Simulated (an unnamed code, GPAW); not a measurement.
# Ballistic transport through ethene-1,2-dithiol between two Cu chains, from relaxation to T(E)

How well does ethene-1,2-dithiol between two Cu chains conduct once its atoms have relaxed, and how much do cheaper levels lose?

Method: unnamed-code plane waves; relaxation of the junction with the lead ends held; PAW set soft_1, in the first sound run; inputs show where later runs differ, in GPAW 26.7.0 and the unnamed code.

### Step 1. Starting point

The cell holds 18 atoms: 12 Cu, 2 S, 2 H and 2 C. Cell: a = 9.404 Å, b = 9.000 Å, c = 32.112 Å, α = 90.0°, β = 90.0°, γ = 90.0°. Regions: left lead, 6 atoms (6 Cu); channel, 6 atoms (2 S, 2 H and 2 C); right lead, 6 atoms (6 Cu). Vacuum lies along a and b. The structure is stacked along c, and the current runs across the ab planes.

### Step 2. Relaxation

Transmission follows bond lengths closely, so the atoms between the held lead ends are relaxed first, from a slightly shaken start that lets symmetry break.

File input.yaml:

```yaml
crystal:
  lattice:
    - [9.4035348387, 0.0, 0.0]
    - [0.0, 9.0, 0.0]
    - [0.0, 0.0, 32.1117774331]
  atoms:
    - { symbol: Cu, position: [0.5, 0.5, 0.0358124057] }
    - { symbol: Cu, position: [0.5, 0.5, 0.107437217] }
    - { symbol: Cu, position: [0.5, 0.5, 0.1790620283] }
    - { symbol: Cu, position: [0.5, 0.5, 0.2506868396] }
    - { symbol: Cu, position: [0.4986207101, 0.4962330108, 0.3229411804] }
    - { symbol: Cu, position: [0.4964657505, 0.5067130519, 0.3947998016] }
    - { symbol: S, position: [0.3444686592, 0.5019021701, 0.4513964758] }
    - { symbol: H, position: [0.6492848353, 0.4969229581, 0.4760489285] }
    - { symbol: C, position: [0.4308114596, 0.4990686902, 0.4989418905] }
    - { symbol: C, position: [0.5724571658, 0.5035878625, 0.5015871768] }
    - { symbol: H, position: [0.3597485495, 0.5013170852, 0.5249644303] }
    - { symbol: S, position: [0.6544381569, 0.4974391617, 0.5502272213] }
    - { symbol: Cu, position: [0.5005986464, 0.4997956334, 0.6060497596] }
    - { symbol: Cu, position: [0.5022219108, 0.4978046564, 0.6783390662] }
    - { symbol: Cu, position: [0.5, 0.5, 0.7493131604] }
    - { symbol: Cu, position: [0.5, 0.5, 0.8209379717] }
    - { symbol: Cu, position: [0.5, 0.5, 0.892562783] }
    - { symbol: Cu, position: [0.5, 0.5, 0.9641875943] }
kpoints:
  mp_grid: { grid: [1, 1, 3] }
hamiltonian:
  xc: pbe
  pseudopotentials: { kind: paw, paw: { folder: soft_1 } }
scf:
  occupations: { method: fermi_dirac, width: 0.1 }
relax:
  f_tol: 0.03
  max_steps: 80
  constraints: [{ sites: [0, 1, 2, 3, 14, 15, 16, 17] }]
```

Run with:

```
dft run input.yaml --threads 4 --pin off --max-ram 8192MiB --backend cpu --events-out ev --progress --plain --runs-dir out
```

Numbers of over 12 decimals in the logs are rounded to 6 here.

Log:

```text
Engine: dft, aarch64-unknown-linux-gnu
Pseudopotentials: kind: paw
Pseudopotential: Cu, paw, valence charge 19, recommended cutoff 420 eV (normal), soft_1/Cu.paw
Pseudopotential: S, paw, valence charge 6, recommended cutoff 420 eV (normal), soft_1/S.paw
Pseudopotential: H, paw, valence charge 1, recommended cutoff 420 eV (normal), soft_1/H.paw
Pseudopotential: C, paw, valence charge 4, recommended cutoff 420 eV (normal), soft_1/C.paw
Functional definition: PBE
  parameter kappa = 0.804
  parameter beta = 0.066725
  exchange = pbe_x(kappa = kappa, mu = beta*pi^2/3)
  correlation = pbe_c(beta = beta)
Crystal: 18 atoms, lattice volume = 2717.678 Å³
Basis set: ecut = 420 eV, 53039 PW (Γ), exchange–correlation on 128×128×432 points (8 copies of the dense FFT grid, shifted against one another)
Bands: 150, of which v1, the nominal top of the filled ones, is band 125 counted from 1 (124 counted from 0)
Symmetry: 1 space group operations
Space group: P1 (ITA 1), of the structure as read, at distance tolerance 1.4e-4 Å
k-points: 2 of 3 (time reversal used)
Non-local potential: Cu, projectors of the file, l = 0: 3, l = 1: 2, l = 2: 3, l = 3: 1
Non-local potential: S, projectors of the file, l = 0: 2, l = 1: 2, l = 2: 1
Non-local potential: H, projectors of the file, l = 0: 2, l = 1: 1
Non-local potential: C, projectors of the file, l = 0: 2, l = 1: 2, l = 2: 1
PAW form: soft (Blöchl's): semilocal exchange-correlation on the pseudo side does not see the compensation charge
PAW one-centre angular grid: Cu, 590 points (default); XC on 64 Gauss nodes
PAW one-centre angular grid: S, 110 points (default); XC on 64 Gauss nodes
PAW one-centre angular grid: H, 110 points (default); XC on 64 Gauss nodes
PAW one-centre angular grid: C, 110 points (default); XC on 64 Gauss nodes
Initial density: superposition of atomic densities (neutral atoms: chi_scale 0, normalization atom)
Initial wavefunctions: pseudopotential atomic-orbital guess
Functional: x = pbe(κ = 0.804, μ = 0.219515), c = pbe(β = 0.066725)
SCF iter   1: F=—  HF=-81823.493446 eV  |F-HF|=—  |Δ(HF+E_count)|=         —  Δρ=4.61e-2  dr2=5.64e1  ethr=3.10e-3  ⟨swp⟩=8.5  Hψ=1469  notcnv=0  defer=2
preconditioner: auto → LDOS  [metal: Δε(μ)=0.320 eV  Ē_g=4.872 eV  σ=0.100 eV  W_gap=0.48  n_scr=286 (ndim 8)  ℏωp=8.8 eV  f_vac=0.784  D(μ)=29.86/eV (n_scr^D=126)  β→1.0]
SCF iter   2: F=—  HF=-81820.360977 eV  |F-HF|=—  |Δ(HF+E_count)|=    3.13e0  Δρ=4.03e-2  dr2=2.67e1  ethr=3.10e-3  ⟨swp⟩=4.5  Hψ=868  notcnv=0  defer=7
SCF iter   3: F=—  HF=-81817.023439 eV  |F-HF|=—  |Δ(HF+E_count)|=    3.34e0  Δρ=2.67e-2  dr2=2.03e1  ethr=3.10e-3  ⟨swp⟩=3.0  Hψ=617  notcnv=0  defer=32
SCF iter   4: F=—  HF=-81816.060336 eV  |F-HF|=—  |Δ(HF+E_count)|=   9.63e-1  Δρ=1.06e-2  dr2=2.01e0  ethr=3.10e-3  ⟨swp⟩=3.0  Hψ=390  notcnv=0  defer=16
SCF iter   5: F=—  HF=-81815.782123 eV  |F-HF|=—  |Δ(HF+E_count)|=   2.78e-1  Δρ=3.87e-3  dr2=9.70e-1  ethr=8.03e-4  ⟨swp⟩=2.0  Hψ=508  notcnv=0  defer=16
SCF iter   6: F=—  HF=-81815.871304 eV  |F-HF|=—  |Δ(HF+E_count)|=   8.92e-2  Δρ=2.54e-3  dr2=1.65e-1  ethr=3.88e-4  ⟨swp⟩=2.0  Hψ=464  notcnv=0  defer=16
SCF iter   7: F=—  HF=-81815.919888 eV  |F-HF|=—  |Δ(HF+E_count)|=   4.86e-2  Δρ=9.75e-4  dr2=3.83e-2  ethr=6.61e-5  ⟨swp⟩=2.0  Hψ=466  notcnv=0  defer=16
SCF iter   8: F=—  HF=-81815.931780 eV  |F-HF|=—  |Δ(HF+E_count)|=   1.19e-2  Δρ=1.01e-3  dr2=4.06e-2  ethr=1.53e-5  ⟨swp⟩=2.0  Hψ=404  notcnv=0  defer=16
SCF iter   9: F=—  HF=-81815.931484 eV  |F-HF|=—  |Δ(HF+E_count)|=   2.96e-4  Δρ=3.67e-4  dr2=4.32e-3  ethr=1.53e-5  ⟨swp⟩=1.0  Hψ=284  notcnv=0  defer=16
SCF iter  10: F=—  HF=-81815.934116 eV  |F-HF|=—  |Δ(HF+E_count)|=   2.63e-3  Δρ=4.63e-4  dr2=1.83e-2  ethr=1.73e-6  ⟨swp⟩=2.5  Hψ=497  notcnv=0  defer=16
SCF iter  11: F=—  HF=-81815.933680 eV  |F-HF|=—  |Δ(HF+E_count)|=   4.36e-4  Δρ=1.12e-4  dr2=6.35e-4  ethr=1.73e-6  ⟨swp⟩=1.0  Hψ=271  notcnv=0  defer=16
SCF iter  12: F=—  HF=-81815.934083 eV  |F-HF|=—  |Δ(HF+E_count)|=   4.04e-4  Δρ=6.67e-5  dr2=1.58e-4  ethr=2.54e-7  ⟨swp⟩=2.0  Hψ=419  notcnv=0  defer=16
SCF iter  13: F=—  HF=-81815.934173 eV  |F-HF|=—  |Δ(HF+E_count)|=   9.04e-5  Δρ=5.83e-5  dr2=9.18e-5  ethr=6.33e-8  ⟨swp⟩=2.0  Hψ=425  notcnv=0  defer=16
SCF iter  14: F=-81815.934206 eV  HF=-81815.934178 eV  |F-HF|=2.78e-5  |Δ(HF+E_count)|=   4.80e-6  Δρ=2.62e-5  dr2=1.83e-5  ethr=9.00e-9  ⟨swp⟩=4.0  Hψ=1003  notcnv=0
SCF 1 converged in 14 iterations: F = -81815.934206 eV  dr2 = 1.83e-5
  greatest PAW one-centre occupation: 1.000 electrons in one spin orbital (limit 2), on the Cu atom at site 3 (counted from 0), in its partial waves of l = 0
relax step   1: F+E_penalty+E_count = -81815.93420613 eV  Δ(F+E_penalty+E_count) = +0.000e0 eV  max|allowed force component| = 2.578e0 eV/Å  Δτ_max = 0.0000 Å  (14 SCF iters, dr2 threshold 2.25e-5 eV, accepted)
Initial density: handed on by an earlier stage of this run
Initial wavefunctions: those handed on with the density
iter 1 solved again at ethr=2.08e-4 eV; its pass at ethr=3.10e-3 eV (dr2=5.20e-1 eV) is discarded
SCF iter   1: F=—  HF=-81816.251967 eV  |F-HF|=—  |Δ(HF+E_count)|=         —  Δρ=3.75e-3  dr2=4.35e-1  ethr=2.08e-4  ⟨swp⟩=2.0  Hψ=990  notcnv=0  defer=29
preconditioner: auto → LDOS  [metal: Δε(μ)=0.212 eV  Ē_g=5.325 eV  σ=0.100 eV  W_gap=0.45  n_scr=286 (ndim 8)  ℏωp=8.8 eV  f_vac=0.796  D(μ)=14.80/eV (n_scr^D=50)  β→1.0]
SCF iter   2: F=—  HF=-81816.209957 eV  |F-HF|=—  |Δ(HF+E_count)|=   4.20e-2  Δρ=1.87e-3  dr2=6.99e-2  ethr=1.74e-4  ⟨swp⟩=2.0  Hψ=514  notcnv=0  defer=29
SCF iter   3: F=—  HF=-81816.233460 eV  |F-HF|=—  |Δ(HF+E_count)|=   2.35e-2  Δρ=2.47e-3  dr2=1.03e-1  ethr=2.79e-5  ⟨swp⟩=2.0  Hψ=570  notcnv=0  defer=29
SCF iter   4: F=—  HF=-81816.219694 eV  |F-HF|=—  |Δ(HF+E_count)|=   1.38e-2  Δρ=4.84e-4  dr2=5.68e-3  ethr=2.79e-5  ⟨swp⟩=2.5  Hψ=593  notcnv=0  defer=25
SCF iter   5: F=—  HF=-81816.220804 eV  |F-HF|=—  |Δ(HF+E_count)|=   1.11e-3  Δρ=2.64e-4  dr2=1.93e-3  ethr=2.27e-6  ⟨swp⟩=2.0  Hψ=436  notcnv=0  defer=25
SCF iter   6: F=—  HF=-81816.221922 eV  |F-HF|=—  |Δ(HF+E_count)|=   1.12e-3  Δρ=1.92e-4  dr2=8.41e-4  ethr=7.71e-7  ⟨swp⟩=2.0  Hψ=387  notcnv=0  defer=25
SCF iter   7: F=—  HF=-81816.222191 eV  |F-HF|=—  |Δ(HF+E_count)|=   2.69e-4  Δρ=1.03e-4  dr2=2.91e-4  ethr=3.37e-7  ⟨swp⟩=2.0  Hψ=384  notcnv=0  defer=25
SCF iter   8: F=-81816.222225 eV  HF=-81816.222203 eV  |F-HF|=2.26e-5  |Δ(HF+E_count)|=   1.16e-5  Δρ=4.26e-5  dr2=6.02e-5  ethr=4.00e-8  ⟨swp⟩=4.0  Hψ=1026  notcnv=0
SCF 2 converged in 8 iterations: F = -81816.222225 eV  dr2 = 6.02e-5
[...]
relax step   5: F+E_penalty+E_count = -81816.56614178 eV  Δ(F+E_penalty+E_count) = -6.634e-2 eV  max|allowed force component| = 1.798e-1 eV/Å  Δτ_max = 0.2000 Å  (9 SCF iters, dr2 threshold 8.69e-6 eV, accepted)
relax step   6: F+E_penalty+E_count = -81816.61253769 eV  Δ(F+E_penalty+E_count) = -4.640e-2 eV  max|allowed force component| = 9.770e-2 eV/Å  Δτ_max = 0.1948 Å  (10 SCF iters, dr2 threshold 5.05e-6 eV, accepted)
relax step   7: F+E_penalty+E_count = -81816.61907053 eV  Δ(F+E_penalty+E_count) = -6.533e-3 eV  max|allowed force component| = 1.477e-1 eV/Å  Δτ_max = 0.2000 Å  (11 SCF iters, dr2 threshold 2.82e-6 eV, accepted)
relax step   8: F+E_penalty+E_count = -81816.63533341 eV  Δ(F+E_penalty+E_count) = -1.626e-2 eV  max|allowed force component| = 8.039e-2 eV/Å  Δτ_max = 0.1996 Å  (9 SCF iters, dr2 threshold 6.44e-6 eV, accepted)
relax step   9: F+E_penalty+E_count = -81816.64490821 eV  Δ(F+E_penalty+E_count) = -9.575e-3 eV  max|allowed force component| = 6.753e-2 eV/Å  Δτ_max = 0.2000 Å  (11 SCF iters, dr2 threshold 1.91e-6 eV, accepted)
relax step  10: F+E_penalty+E_count = -81816.64963343 eV  Δ(F+E_penalty+E_count) = -4.725e-3 eV  max|allowed force component| = 1.413e-1 eV/Å  Δτ_max = 0.1958 Å  (12 SCF iters, dr2 threshold 1.35e-6 eV, accepted)
relax step  11: F+E_penalty+E_count = -81816.65377636 eV  Δ(F+E_penalty+E_count) = -4.143e-3 eV  max|allowed force component| = 1.313e-1 eV/Å  Δτ_max = 0.0817 Å  (7 SCF iters, dr2 threshold 1.41e-5 eV, accepted)
relax step  12: F+E_penalty+E_count = -81816.66034923 eV  Δ(F+E_penalty+E_count) = -6.573e-3 eV  max|allowed force component| = 9.404e-2 eV/Å  Δτ_max = 0.1964 Å  (9 SCF iters, dr2 threshold 1.49e-5 eV, accepted)
relax step  13: F+E_penalty+E_count = -81816.66346535 eV  Δ(F+E_penalty+E_count) = -3.116e-3 eV  max|allowed force component| = 8.768e-2 eV/Å  Δτ_max = 0.1919 Å  (10 SCF iters, dr2 threshold 4.54e-6 eV, accepted)
relax step  14: F+E_penalty+E_count = -81816.66610669 eV  Δ(F+E_penalty+E_count) = -2.641e-3 eV  max|allowed force component| = 4.444e-2 eV/Å  Δτ_max = 0.1079 Å  (8 SCF iters, dr2 threshold 3.94e-6 eV, accepted)
relax step  15: F+E_penalty+E_count = -81816.66747962 eV  Δ(F+E_penalty+E_count) = -1.373e-3 eV  max|allowed force component| = 5.413e-2 eV/Å  Δτ_max = 0.0945 Å  (11 SCF iters, accepted)
relax step  16: F+E_penalty+E_count = -81816.66863508 eV  Δ(F+E_penalty+E_count) = -1.155e-3 eV  max|allowed force component| = 3.172e-2 eV/Å  Δτ_max = 0.1126 Å  (11 SCF iters, accepted)
relax step  17: F+E_penalty+E_count = -81816.66915405 eV  Δ(F+E_penalty+E_count) = -5.190e-4 eV  max|allowed force component| = 3.204e-2 eV/Å  Δτ_max = 0.0754 Å  (10 SCF iters, accepted)
relax step  18: F+E_penalty+E_count = -81816.66950493 eV  Δ(F+E_penalty+E_count) = -3.509e-4 eV  max|allowed force component| = 2.104e-2 eV/Å  Δτ_max = 0.0735 Å  (11 SCF iters, accepted)
SCF iter   1: F=—  HF=-81816.670921 eV  |F-HF|=—  |Δ(HF+E_count)|=         —  Δρ=8.39e-4  dr2=8.15e-3  ethr=3.35e-5  ⟨swp⟩=3.5  Hψ=838  notcnv=0  defer=24
preconditioner: auto → LDOS  [metal: Δε(μ)=0.190 eV  Ē_g=5.355 eV  σ=0.100 eV  W_gap=0.38  n_scr=286 (ndim 8)  ℏωp=8.8 eV  f_vac=0.795  D(μ)=13.93/eV (n_scr^D=36)  β→1.0]
SCF iter   2: F=—  HF=-81816.669771 eV  |F-HF|=—  |Δ(HF+E_count)|=   1.15e-3  Δρ=2.65e-4  dr2=2.99e-3  ethr=3.26e-6  ⟨swp⟩=3.0  Hψ=578  notcnv=0  defer=25
SCF iter   3: F=—  HF=-81816.669080 eV  |F-HF|=—  |Δ(HF+E_count)|=   6.91e-4  Δρ=1.35e-4  dr2=4.46e-4  ethr=1.19e-6  ⟨swp⟩=2.0  Hψ=485  notcnv=0  defer=25
SCF iter   4: F=—  HF=-81816.669017 eV  |F-HF|=—  |Δ(HF+E_count)|=   6.38e-5  Δρ=1.02e-4  dr2=1.76e-4  ethr=1.78e-7  ⟨swp⟩=2.0  Hψ=523  notcnv=0  defer=25
SCF iter   5: F=—  HF=-81816.669065 eV  |F-HF|=—  |Δ(HF+E_count)|=   4.81e-5  Δρ=2.54e-5  dr2=1.46e-5  ethr=7.04e-8  ⟨swp⟩=2.0  Hψ=393  notcnv=0  defer=25
SCF iter   6: F=—  HF=-81816.669629 eV  |F-HF|=—  |Δ(HF+E_count)|=   5.65e-4  Δρ=1.76e-5  dr2=6.97e-6  ethr=5.83e-9  ⟨swp⟩=2.0  Hψ=423  notcnv=0  defer=25
SCF iter   7: F=—  HF=-81816.669634 eV  |F-HF|=—  |Δ(HF+E_count)|=   4.66e-6  Δρ=1.01e-5  dr2=2.11e-6  ethr=2.79e-9  ⟨swp⟩=2.0  Hψ=431  notcnv=0  defer=25
SCF iter   8: F=—  HF=-81816.669635 eV  |F-HF|=—  |Δ(HF+E_count)|=   9.23e-7  Δρ=3.45e-6  dr2=3.41e-7  ethr=8.42e-10  ⟨swp⟩=2.0  Hψ=431  notcnv=0  defer=25
SCF iter   9: F=-81816.669635 eV  HF=-81816.669635 eV  |F-HF|=1.38e-8  |Δ(HF+E_count)|=   4.06e-7  Δρ=1.93e-6  dr2=9.77e-8  ethr=4.00e-11  ⟨swp⟩=5.0  Hψ=987  notcnv=0
SCF 19 converged in 9 iterations: F = -81816.669635 eV  dr2 = 9.77e-8
relax step  19: F+E_penalty+E_count = -81816.66963513 eV  Δ(F+E_penalty+E_count) = -1.302e-4 eV  max|allowed force component| = 7.931e-3 eV/Å  Δτ_max = 0.0441 Å  (9 SCF iters, accepted)
SCF converged after 9 iterations
Free energy (F): -81816.669635 eV
Harris-Foulkes:  -81816.669635 eV  (|F-HF|=1.38e-8)
Internal energy: -81816.153075 eV  (E = F + TS)
E sigma→0 (E₀):  -81816.411355 eV
Entropy (-TS):   -0.516560 eV (-28.698 meV/atom)
Fermi energy:    -3.729883 eV
--- Per-component energies (eV) ---
  E_band       = -8812.790698
  E_kinetic    = 3545.473031
  E_local      = -129533.124638  (includes V_loc(G=0)·N_el)
  E_nonlocal   = 10964.189608
  E_hartree    = 58361.364201
  E_xc         = -1070.286591
  E_vxc        = -1307.217882  (∫ρ·V_xc dr)
  E_paw        = -23342.342969  (= ΣΔE_a)
  E_vpaw       = -9204.888271  (= ΣTr[D̂ρ^β])
  E_aug_tail   = 0.009808  (compensation charges beyond the density's cutoff)
  E_ewald      = -741.435524
  E_smearing   = -0.516560  (= −TS)
  E_closure    = 0.000000  (closes the sum)
  Σ components = -81816.669635   (vs F -81816.669635, Δ=0.00e0)
--- Forces (eV/Å), atoms counted from 1 ---
  atom   1  Cu    -0.00148682     0.00482559     0.08644140
  atom   2  Cu    -0.00035507     0.00338930    -0.08835356
  atom   3  Cu     0.02474726    -0.05817925     0.10852895
  atom   4  Cu    -0.02730137     0.05036862     0.43127514
  atom   5  Cu     0.00018909    -0.00177603     0.00386396
  atom   6  Cu     0.00128753     0.00184427    -0.00793066
  atom   7  S     -0.00004308    -0.00115398     0.00543834
  atom   8  H      0.00250302     0.00073524    -0.00172792
  atom   9  C     -0.00322101     0.00364429     0.00240113
  atom  10  C     -0.00188846    -0.00424465    -0.00046280
  atom  11  H      0.00097149    -0.00090569    -0.00108641
  atom  12  S     -0.00016238     0.00194259     0.00022824
  atom  13  Cu    -0.00150445    -0.00202453     0.00624015
  atom  14  Cu     0.00129404     0.00471295     0.00288754
  atom  15  Cu     0.02196891     0.04897624    -0.44107062
  atom  16  Cu    -0.01785325    -0.06031630    -0.10831974
  atom  17  Cu    -0.00020491     0.00324271     0.08792471
  atom  18  Cu     0.00092103     0.00493639    -0.08630123
  max |Σ_I F_I| component: 1.38e-4 eV/Å
--- Relaxed structure (19 steps of the walk, 19 accepted, 0 SCFs on fresh bases) ---
  F+E_penalty+E_count = -81816.66963513 eV   max|allowed force component| = 7.931e-3 eV/Å
  atoms:
    - { symbol: Cu, position: [0.5, 0.500000, 0.035812] }
    - { symbol: Cu, position: [0.5, 0.500000, 0.107437] }
    - { symbol: Cu, position: [0.5, 0.500000, 0.179062] }
    - { symbol: Cu, position: [0.5, 0.500000, 0.2506868396] }
    - { symbol: Cu, position: [0.535412, 0.402993, 0.319165] }
    - { symbol: Cu, position: [0.478562, 0.486311, 0.387169] }
    - { symbol: S, position: [0.360040, 0.496321, 0.444441] }
    - { symbol: H, position: [0.654103, 0.495650, 0.482095] }
    - { symbol: C, position: [0.431053, 0.492545, 0.493572] }
    - { symbol: C, position: [0.571566, 0.495954, 0.506143] }
    - { symbol: H, position: [0.348590, 0.488744, 0.517624] }
    - { symbol: S, position: [0.642337, 0.503639, 0.555268] }
    - { symbol: Cu, position: [0.524561, 0.487876, 0.612586] }
    - { symbol: Cu, position: [0.475226, 0.399955, 0.680665] }
    - { symbol: Cu, position: [0.5, 0.500000, 0.749313] }
    - { symbol: Cu, position: [0.5, 0.500000, 0.820938] }
    - { symbol: Cu, position: [0.5, 0.500000, 0.892563] }
    - { symbol: Cu, position: [0.5, 0.500000, 0.964188] }
```

The job ended after 7.5 min (4 threads of Arm Neoverse V1, shared host; peak memory 3.5 GiB).

Relaxation path:

```csv
step,energy less that of the first step (eV),largest force component (eV/Å)
1,0.0000,2.5777
2,-0.2880,1.3265
3,-0.4736,0.5971
4,-0.5656,0.2359
5,-0.6319,0.1798
6,-0.6783,0.0977
7,-0.6849,0.1477
8,-0.7011,0.0804
9,-0.7107,0.0675
10,-0.7154,0.1413
11,-0.7196,0.1313
12,-0.7261,0.0940
13,-0.7293,0.0877
14,-0.7319,0.0444
15,-0.7333,0.0541
16,-0.7344,0.0317
17,-0.7349,0.0320
18,-0.7353,0.0210
19,-0.7354,0.0079
```

The atoms that moved most (Å):

```csv
atom,dx,dy,dz,length
Cu14,-0.254,-0.881,0.075,0.920
Cu5,0.346,-0.839,-0.121,0.916
Cu6,-0.168,-0.184,-0.245,0.349
Cu13,0.225,-0.107,0.210,0.326
H11,-0.105,-0.113,-0.236,0.282
S7,0.146,-0.050,-0.223,0.272
S12,-0.114,0.056,0.162,0.206
H8,0.045,-0.011,0.194,0.200
```

This step gave:

```yaml
free_energy: -81816.6696 eV
smearing_term_ts: 0.5166 eV
symmetry_operations: 1
```

The relaxation lowered the energy of the cell by 0.735 eV.

(Continued in part 2 of 4.)

[Logs are printed without paths, hosts, clocks, repeated set-up lines and the standing remarks that a program may print on its own settings, such as how far it seeks lower states.]

[Hosts, paths, dates, database ids (printed as entryN), source tags and the programs' standing remarks are cut or masked in the printed files.]
